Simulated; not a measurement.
# Photoemission of the MXene Ta2N1, part 3 of 3

Aim: core-level components, unfolded bands and work function of the MXene Ta2N1. Spin–orbit coupling is left out of the bands throughout.

DFT, PBEsol, plane-wave PAW, default files, scalar-relativistic.

So far, work function, upper face (eV): step 2 (relaxing the atoms) 4.89.

In doubt: the core-hole state may not be the lowest (step 4), which bears on core levels.

## 3. Layer-resolved bands, DOS and potential (continued)

From the Fermi level. The planar mean, electrostatic potential by z:

```
z (Å)  planar mean, electrostatic potential (eV)
  0.0                                       4.89
  0.5                                       4.89
  1.0                                       4.89
  1.5                                       4.89
  2.0                                       4.89
  2.5                                       4.89
  3.0                                       4.89
  3.5                                       4.89
  4.0                                       4.88
  4.5                                       4.84
  5.0                                       4.73
  5.5                                       4.34
  6.0                                       3.07
  6.5                                     -0.780
  7.0                                      -10.5
  7.5                                      -19.3
  8.0                                      -14.6
  8.5                                      -12.4
  9.0                                      -12.3
  9.5                                      -16.1
 10.0                                      -18.6
 10.5                                      -8.19
 11.0                                      0.393
 11.5                                       3.45
 12.0                                       4.46
 12.5                                       4.77
 13.0                                       4.85
 13.5                                       4.88
 14.0                                       4.89
 14.5                                       4.89
 15.0                                       4.89
 15.5                                       4.89
 16.0                                       4.89
 16.5                                       4.89
 17.0                                       4.89
```

The intensity has structure finer than the step of the table below, so its rows give means over 1 eV, whole bins alone (the curve runs from -19.4 to 1.38 eV). Peaks (eV: height): Ta L-beta5 -1.5: 100.0; N K -6.7: 98.7; N K, E along x -8.1: 56.5, -6.8: 92.5; N K, E along y -8.1: 56.5, -6.8: 92.5; N K, E along z -6.6: 123.

Shapes are the site's partial DOS without matrix elements, which overweights lines from ligand s bands. Table of intensity by emission energy less the core level's binding energy, zero at the Fermi level; means over each step; values in % of the unpolarised maximum:

```
emission energy less the core level's binding energy (eV)  Ta L-beta5     N K  N K, E along x  N K, E along y  N K, E along z
                                                      -18        10.3  0.0890          0.0977          0.0977          0.0715
                                                      -17        11.9   0.141           0.168           0.168          0.0870
                                                      -16        12.1   0.123           0.131           0.131           0.108
                                                      -15        11.8   0.149           0.155           0.155           0.138
                                                      -14        12.0   0.198           0.205           0.205           0.183
                                                      -13        13.3   0.278           0.289           0.289           0.254
                                                      -12        15.9   0.422           0.443           0.443           0.380
                                                      -11        20.3   0.731           0.776           0.776           0.642
                                                      -10        27.1    1.68            1.81            1.81            1.44
                                                       -9        36.3    12.6            13.9            13.9            9.96
                                                       -8        45.7    41.7            48.5            48.5            28.0
                                                       -7        52.3    73.5            69.9            69.9            80.7
                                                       -6        55.8    17.6            12.1            12.1            28.5
                                                       -5        61.3    2.06            1.81            1.81            2.54
                                                       -4        72.7   0.998           0.913           0.913            1.17
                                                       -3        86.9    1.32            1.03            1.03            1.90
                                                       -2        97.6    1.94            1.85            1.85            2.13
                                                       -1        97.2    3.72            3.01            3.01            5.14
                                                        0        81.5    2.40            2.56            2.56            1.91
```

Sums over each group's atoms; left-over states aren't shared out by site. Site centres, by row:

```
  group  element  shell  occupied states  centre of occupied part (eV)  centre up to the window's top (eV)
layer 1       Ta     6s            3.191                        -4.965                              -4.122
layer 1       Ta     5d            15.03                        -3.719                              -2.328
layer 2        N     2s            5.772                        -15.68                              -15.31
layer 2        N     2p            15.68                        -7.002                              -6.329
layer 3       Ta     6s            3.191                        -4.965                              -4.122
layer 3       Ta     5d            15.03                        -3.719                              -2.328
```

Shapes are the site's partial DOS without matrix elements, which overweights lines from ligand s bands. Emission peaks, by row:

```
          line  energy (eV)  height (%)
    Ta L-beta5         -1.5         100
           N K        -8.15       47.14
           N K        -6.75         100
N K, E along x        -8.15       56.69
N K, E along x         -6.8       92.66
N K, E along x        -0.35       5.342
N K, E along y        -8.15       56.69
N K, E along y         -6.8       92.66
N K, E along y        -0.35       5.342
N K, E along z         -8.2       28.19
N K, E along z        -6.65       124.5
```

The spectra weight each projected shell by its atomic cross section (Dirac–Hartree–Slater) and angular factor, for unpolarised light with the analyser at 60° from the beam. Broadening, on top of any smearing of the DOS itself: a Gaussian of 0.3 eV and a Lorentzian of 0.1 eV plus 0.03 times the binding energy (full widths), Fermi edge at 77 K. Each atom is damped by exp[−depth/(λ cos θ)], θ = 0° from the normal, λ from the universal curve. The files freeze Ta 4f, so the spectra stop above those lines. Curves are cut 10 eV under the photon energy, above any shell that the free atom's threshold puts out of reach, or at the lower edge of the window: 11.2 eV at 21.2 eV, 19.4 eV at 60 eV, 19.4 eV at 1253.6 eV, 19.4 eV at 1486.7 eV and 19.4 eV at 9251.7 eV. A star in tables and legends marks shells that hold the states left over by the projection (1.8 % of the filled ones), a stand-in for orbitals that the files don't project on. Dipole terms alone, which is rough above 3 keV; no background, satellites or final-state effects.

Share of each shell in the spectrum's area (%), by photon energy:

```
shell  21.2 eV  60 eV  1253.6 eV  1486.7 eV  9251.7 eV
Ta 6s      0.1    0.3        3.3        3.5       14.9
Ta 5d     74.5   52.4       85.8       87.0       79.4
 N 2s      0.0    9.7        9.2        8.1        4.1
 N 2p     25.2   37.5        1.3        1.0        0.1
```

Regions along c: top from 10.4 to 13.9 Å, middle from 8.1 to 9.3 Å.

States with weight above 0.08 nearest the zero at K of the zone, within the window kept, -8.0 to 1.2 eV (levels that the program groups as degenerate share a row):

```
E (eV)  weight, total  weight, top  weight, middle  spin
 -7.72           2.00         0.06            1.49  down
 -7.72           2.00         0.06            1.49    up
 -6.43           1.00         0.01            0.46  down
 -6.43           1.00         0.01            0.46    up
 -1.48           1.00         0.18            0.16  down
 -1.48           1.00         0.18            0.16    up
 -1.48           2.00         0.22            0.35  down
 -1.48           2.00         0.22            0.35    up
  0.34           1.00         0.25            0.11  down
  0.34           1.00         0.25            0.11    up
```

States with weight above 0.08 nearest the zero at Γ of the zone, within the window kept, -8.0 to 1.2 eV (levels that the program groups as degenerate share a row):

```
E (eV)  weight, total  weight, top  weight, middle  spin
 -6.82           2.00         0.03            1.39  down
 -6.82           2.00         0.03            1.39    up
 -2.66           1.00         0.26            0.11  down
 -2.66           1.00         0.26            0.11    up
 -1.05           1.00         0.41            0.09  down
 -1.05           1.00         0.41            0.09    up
 -0.82           1.00         0.19            0.28  down
 -0.82           1.00         0.19            0.28    up
 -0.71           2.00         0.12            0.44  down
 -0.71           2.00         0.12            0.44    up
```

States with weight above 0.08 nearest the zero at M of the zone, within the window kept, -8.0 to 1.2 eV (levels that the program groups as degenerate share a row):

```
E (eV)  weight, total  weight, top  weight, middle  spin
 -6.73           1.00         0.02            0.77  down
 -6.73           1.00         0.02            0.77    up
 -6.67           1.00         0.02            0.49  down
 -6.67           1.00         0.02            0.49    up
 -3.95           1.00         0.07            0.27  down
 -3.95           1.00         0.07            0.27    up
 -0.34           1.00         0.26            0.09  down
 -0.34           1.00         0.26            0.09    up
 -0.17           1.00         0.28            0.07  down
 -0.17           1.00         0.28            0.07    up
```

The largest force component on a free atom is 0.000 eV/Å, so the atoms are at rest for these settings too. The starting moments died away, so the state found is non-magnetic. At the Fermi level the DOS is 4.91 states/eV a cell, and on the broadened curves Ta 5d holds 75 % of the total there.

## 4. Core holes

XPS shifts tell sites apart. Each chosen atom gets a core hole in a self-consistent pass of its own.

input.yaml reads:

```yaml
crystal:
  lattice:
    - [6.1392536127, 0.0, 0.0]
    - [-3.0696268063, 5.3167495841, 0.0]
    - [0.0, 0.0, 17.4]
  atoms:
    - { symbol: Ta, position: [0.3333333528, 0.6666667057, 0.566199946], spin: 0.6 }
    - { symbol: Ta, position: [0.3333333159, 0.1666666318, 0.5661998221], spin: -0.6 }
    - { symbol: Ta, position: [0.8333333528, 0.6666667057, 0.566199946], spin: 0.6 }
    - { symbol: Ta, position: [0.8333333159, 0.1666666318, 0.5661998221], spin: -0.6 }
    - { symbol: "N", position: [0.1666666667, 0.3333333333, 0.5] }
    - { symbol: "N", position: [0.1666666667, 0.8333333333, 0.5] }
    - { symbol: "N", position: [0.6666666667, 0.3333333333, 0.5] }
    - { symbol: "N", position: [0.6666666667, 0.8333333333, 0.5] }
    - { symbol: Ta, position: [-1.95e-08, -3.9e-08, 0.433800054], spin: 0.6 }
    - { symbol: Ta, position: [1.74e-08, 0.5000000349, 0.4338001779], spin: -0.6 }
    - { symbol: Ta, position: [0.4999999805, -3.9e-08, 0.433800054], spin: 0.6 }
    - { symbol: Ta, position: [0.5000000174, 0.5000000349, 0.4338001779], spin: -0.6 }
magnetization:
  spin_polarized: true
kpoints:
  mp_grid: { grid: [6, 6, 1] }
scf:
  occupations: { method: fermi_dirac, width: 0.05 }
  n_extra_bands: 11
hamiltonian:
  xc: pbesol
  pseudopotentials: { kind: paw }
output:
  forces: true
  write_potential: true
  volumetric_format: []
  core_levels: { shells: { "N": "1s", Ta: "4f" }, counted_from: fermi_level }
```

Run with:

```
$ dft run input.yaml --threads 4 --pin off --max-ram 14336MiB --backend cpu --events-out ev --progress --plain --runs-dir out
```

Numbers of over 12 decimals in the logs are rounded to 6 here.

The program printed:

```text
[...]
Crystal: 12 atoms, lattice volume = 567.951 Å³
Basis set: ecut = 420 eV, 11033 PW (Γ), exchange–correlation on 90×90×240 points (8 copies of the dense FFT grid, shifted against one another)
Bands: 73, of which v1, the nominal top of the filled ones, is band 62 counted from 1 (61 counted from 0)
Symmetry: 8 space group operations
[...]
k-points: 13 of 36
[...]
Starting moments: Σ|m| = 4.8 μB on 8 of 12 sites
[...]
SCF iter   1: F=—  HF=-79973.487772 eV  |F-HF|=—  |Δ(HF+E_count)|=         —  Δρ=3.35e-2 (↑3.35e-2 ↓3.35e-2)  dr2=4.82e1  dr2_m=7.69e-1  M=0.000 μB ∫|m|=0.955 μB  β_m=0.30  ethr=3.10e-3  ⟨swp⟩=10.3  Hψ=9360  notcnv=0  defer=6
[...]
SCF iter   7: F=—  HF=-79964.130215 eV  |F-HF|=—  |Δ(HF+E_count)|=   6.98e-3  Δρ=1.94e-3 (↑1.94e-3 ↓1.94e-3)  dr2=5.16e-4  dr2_m=1.94e-2  M=0.000 μB ∫|m|=0.281 μB  β_m=0.30  ethr=2.76e-6  ⟨swp⟩=2.6  Hψ=2838  notcnv=0  defer=28
[...]
spin-set hold released at iteration 7 (site moments contracting): the magnetisation degrees of freedom join the quasi-Newton model from the next iteration; the mixer history was flushed
SCF iter   8: F=—  HF=-79964.134363 eV  |F-HF|=—  |Δ(HF+E_count)|=   4.15e-3  Δρ=1.45e-3 (↑1.45e-3 ↓1.45e-3)  dr2=1.71e-4  dr2_m=1.09e-2  M=0.000 μB ∫|m|=0.229 μB  β_m=0.65  ethr=4.16e-7  ⟨swp⟩=3.1  Hψ=3239  notcnv=0  defer=28
[...]
SCF iter  15: F=-79964.141263 eV  HF=-79964.141263 eV  |F-HF|=8.73e-11  |Δ(HF+E_count)|=   3.77e-9  Δρ=6.10e-8 (↑6.09e-8 ↓6.10e-8)  dr2=9.18e-12  dr2_m=1.76e-11  M=-0.000 μB ∫|m|=0.000 μB  ethr=1.00e-12  ⟨swp⟩=8.0  Hψ=13288  notcnv=0
SCF 1 converged in 15 iterations: F = -79964.141263 eV  dr2 = 9.18e-12
[...]
── core hole 1/4: 4f of Ta 0 ──
── 4f of Ta 0: 24.037 eV over the cell without the hole, in 12 iterations ──
── core hole 2/4: 4f of Ta 1 ──
── 4f of Ta 1: 24.037 eV over the cell without the hole, in 12 iterations ──
── core hole 3/4: 1s of N 4 ──
── 1s of N 4: 396.485 eV over the cell without the hole, in 10 iterations ──
── core hole 4/4: 1s of N 5 ──
── 1s of N 5: 396.485 eV over the cell without the hole, in 10 iterations ──
SCF converged after 15 iterations
Magnetization: -0.0000 μB (62.0000 up, 62.0000 down)
Absolute magnetization: 0.0000 μB (∫|ρ↑−ρ↓|, with the PAW one-centre terms)
[...]
Per-site moments (μB) at R_I (Å): [(1.3659609327895202e-7, 0.871898), (-1.3881055381345707e-7, 0.871898), (1.3659609331207098e-7, 0.871898), (-1.388105538797596e-7, 0.871898), (-3.8859014377996716e-7, 0.871898), (3.964621552274893e-7, 0.871898), (-3.885901437913093e-7, 0.871898), (3.964621552744919e-7, 0.871898), (1.3659609343903468e-7, 0.871898), (-1.3881055373124127e-7, 0.871898), (1.3659609348705496e-7, 0.871898), (-1.3881055368580904e-7, 0.871898)]
Free energy (F): -79964.141263 eV
[...]
Internal energy: -79964.100152 eV  (E = F + TS)
E sigma→0 (E₀):  -79964.120707 eV
Entropy (-TS):   -0.041110 eV (-3.426 meV/atom)
Fermi energy:    2.152720 eV
[...]
--- Forces (eV/Å), atoms counted from 1 ---
  atom   1  Ta     0.00000000     0.00000061     0.00022929
  atom   2  Ta    -0.00000000    -0.00000090     0.00025945
  atom   3  Ta     0.00000000     0.00000061     0.00022929
  atom   4  Ta    -0.00000000    -0.00000090     0.00025945
  atom   5  N      0.00000000     0.00000000     0.00000000
  atom   6  N      0.00000000     0.00000000     0.00000000
  atom   7  N      0.00000000     0.00000000     0.00000000
  atom   8  N      0.00000000     0.00000000     0.00000000
  atom   9  Ta     0.00000000    -0.00000061    -0.00022929
  atom  10  Ta     0.00000000     0.00000090    -0.00025945
  atom  11  Ta     0.00000000    -0.00000061    -0.00022929
  atom  12  Ta     0.00000000     0.00000090    -0.00025945
  max |Σ_I F_I| component: 1.63e-19 eV/Å
--- Band table (eV; the first three rows and the last of 26) ---
  k-point 0 ↑: bands = [... 58 lower, 1.8096, 1.9786, 1.9786, 1.9786, 3.4457, 3.4457, 3.4457, 3.6047, ... 7 higher]
  k-point 1 ↑: bands = [... 58 lower, 1.6522, 1.6531, 1.7788, 1.7788, 2.9584, 2.9584, 3.0883, 3.3773, ... 7 higher]
  k-point 2 ↑: bands = [... 58 lower, 1.3935, 1.3935, 1.8174, 2.0420, 2.4024, 2.4024, 3.0564, 3.1770, ... 7 higher]
  k-point 12 ↓: bands = [... 58 lower, 1.1752, 1.1979, 1.7327, 1.8554, 2.1900, 2.4705, 2.4754, 3.0142, ... 7 higher]
--- Core levels from the Fermi level (as output.core_levels.counted_from types it; a hole's nearest image at 6.1 Å) ---
  atom         alike  shell      binding/eV   shift/eV difference/eV images/eV   SCF
  Ta 0             4     4f          24.037     +0.000        24.037         –    12
  Ta 1             4     4f          24.037     -0.000        24.037         –    12
  N 4              2     1s         396.485     +0.000       396.485         –    10
  N 5              2     1s         396.485     -0.000       396.485         –    10
  the dataset of Ta with a 4f hole: scattering error 0.245 eV; outside its bounds: its channels together can move a line by 0.249 eV; free atom: scalar-relativistic, large and small components
  the two lines of Ta's 4f: 4f5/2 +1.080 eV and 4f7/2 -0.810 eV off its levels, 3 : 4 in strength
  the dataset of N with a 1s hole: scattering error 0.002 eV (0.002 eV in the local channel); free atom: scalar-relativistic, large and small components
  Ta 0 4f: seeded_moment_not_kept
  Ta 1 4f: seeded_moment_not_kept
  N 4 1s: seeded_moment_not_kept
  N 5 1s: seeded_moment_not_kept
```

Run time: 2.7 min. Hardware: 4 threads of Arm Neoverse V2, shared host; peak memory 1.9 GiB; 10 min of CPU time.

Each level is the free energy with the hole less that without it. The electron goes to the Fermi level, so the difference is a binding energy from E_F. The hole's nearest image is 6.1 Å away.

```
atom   region  shell  level (eV)  shift (eV)   j lines (eV)                  doubts
 Ta1  layer 1     4f       24.04       +0.00  25.12 / 23.23  seeded moment not kept
 Ta2  layer 1     4f       24.04       +0.00  25.12 / 23.23  seeded moment not kept
  N5  layer 2     1s      396.48       +0.00              -  seeded moment not kept
  N6  layer 2     1s      396.48       +0.00              -  seeded moment not kept
```

Levels of p, d and f shells are means over their two j lines, weighted by degeneracy; the splitting comes from the atom's own solve. Shifts count from the last listed atom of each element.

The Ta 4f lines of the listed atoms alone (other atoms of the cell aren't counted), as Gaussians 0.3 eV wide, no depth weighting. Intensity against Ta 4f level; read off at these points:

```
Ta 4f level (eV)  intensity (%)
           22.60         5.8e-4
           22.80          0.373
           23.00           20.5
           23.20           97.8
           23.40           40.0
           23.60           1.42
           23.80        0.00430
           24.00              0
           24.20              0
           24.40              0
           24.60         0.0210
           24.80           3.44
           25.00           49.3
           25.12           74.9
           25.20           60.6
           25.40           6.44
           25.60         0.0585
           25.80              0
```

The N 1s lines of the listed atoms alone (other atoms of the cell aren't counted), as Gaussians 0.3 eV wide, no depth weighting. Intensity against N 1s level; read off at these points:

```
N 1s level (eV)  intensity (%)
          395.9        0.00268
          396.0         0.0723
          396.1           1.05
          396.2           8.26
          396.3           35.0
          396.4           80.2
          396.5           99.3
          396.6           66.5
          396.7           24.1
          396.8           4.71
          396.9          0.499
          397.0         0.0286
          397.1         8.9e-4
```

The starting moments have collapsed: the run ends non-magnetic.

## 5. Results

| Quantity | Value |
| --- | --- |
| work function | 4.89 eV |
| Ta 5d centre of the filled part above −10 eV, from the plotted curve, layer 1 | -3.05 eV |
| Ta 5d centre of the filled part above −10 eV, from the plotted curve, layer 3 | -3.05 eV |

In words: The Fermi level of the MXene Ta2N1 lies 4.89 eV below the vacuum. At 21.2 eV the valence spectrum has its highest listed peaks within 10.8 eV at 0.8 eV (Ta 5d), 2.4 eV (Ta 5d), 3.0 eV (Ta 5d), 6.8 eV (N 2p) and 8.2 eV (N 2p). At 1486.7 eV the valence spectrum has its highest listed peaks within 13 eV at 0.8 eV (Ta 5d), 2.4 eV (Ta 5d), 3.0 eV (Ta 5d), 6.8 eV (Ta 5d) and 8.2 eV (Ta 5d). The shell named is the one with most of the intensity, cross sections included, not always the one with most states there. In the main run, from 1486.7 eV towards hard X-rays the Ta 6s share grows by 11 points, as its cross section falls more slowly with photon energy than those of the shells it gains on. Spin–orbit coupling is left out, which matters for the heavy atoms here.

[Logs are printed without paths, hosts, clocks, repeated set-up lines and the standing remarks that a program may print on its own settings, such as how far it seeks lower states.]

[Hosts, paths, dates, database ids (printed as entryN), source tags and the programs' standing remarks are cut or masked in the printed files.]

[Maps of the electrostatic potential energy from the program leave out the sawtooth potential of an applied field or a dipole correction, so their vacuum need not be flat; work functions include it.]
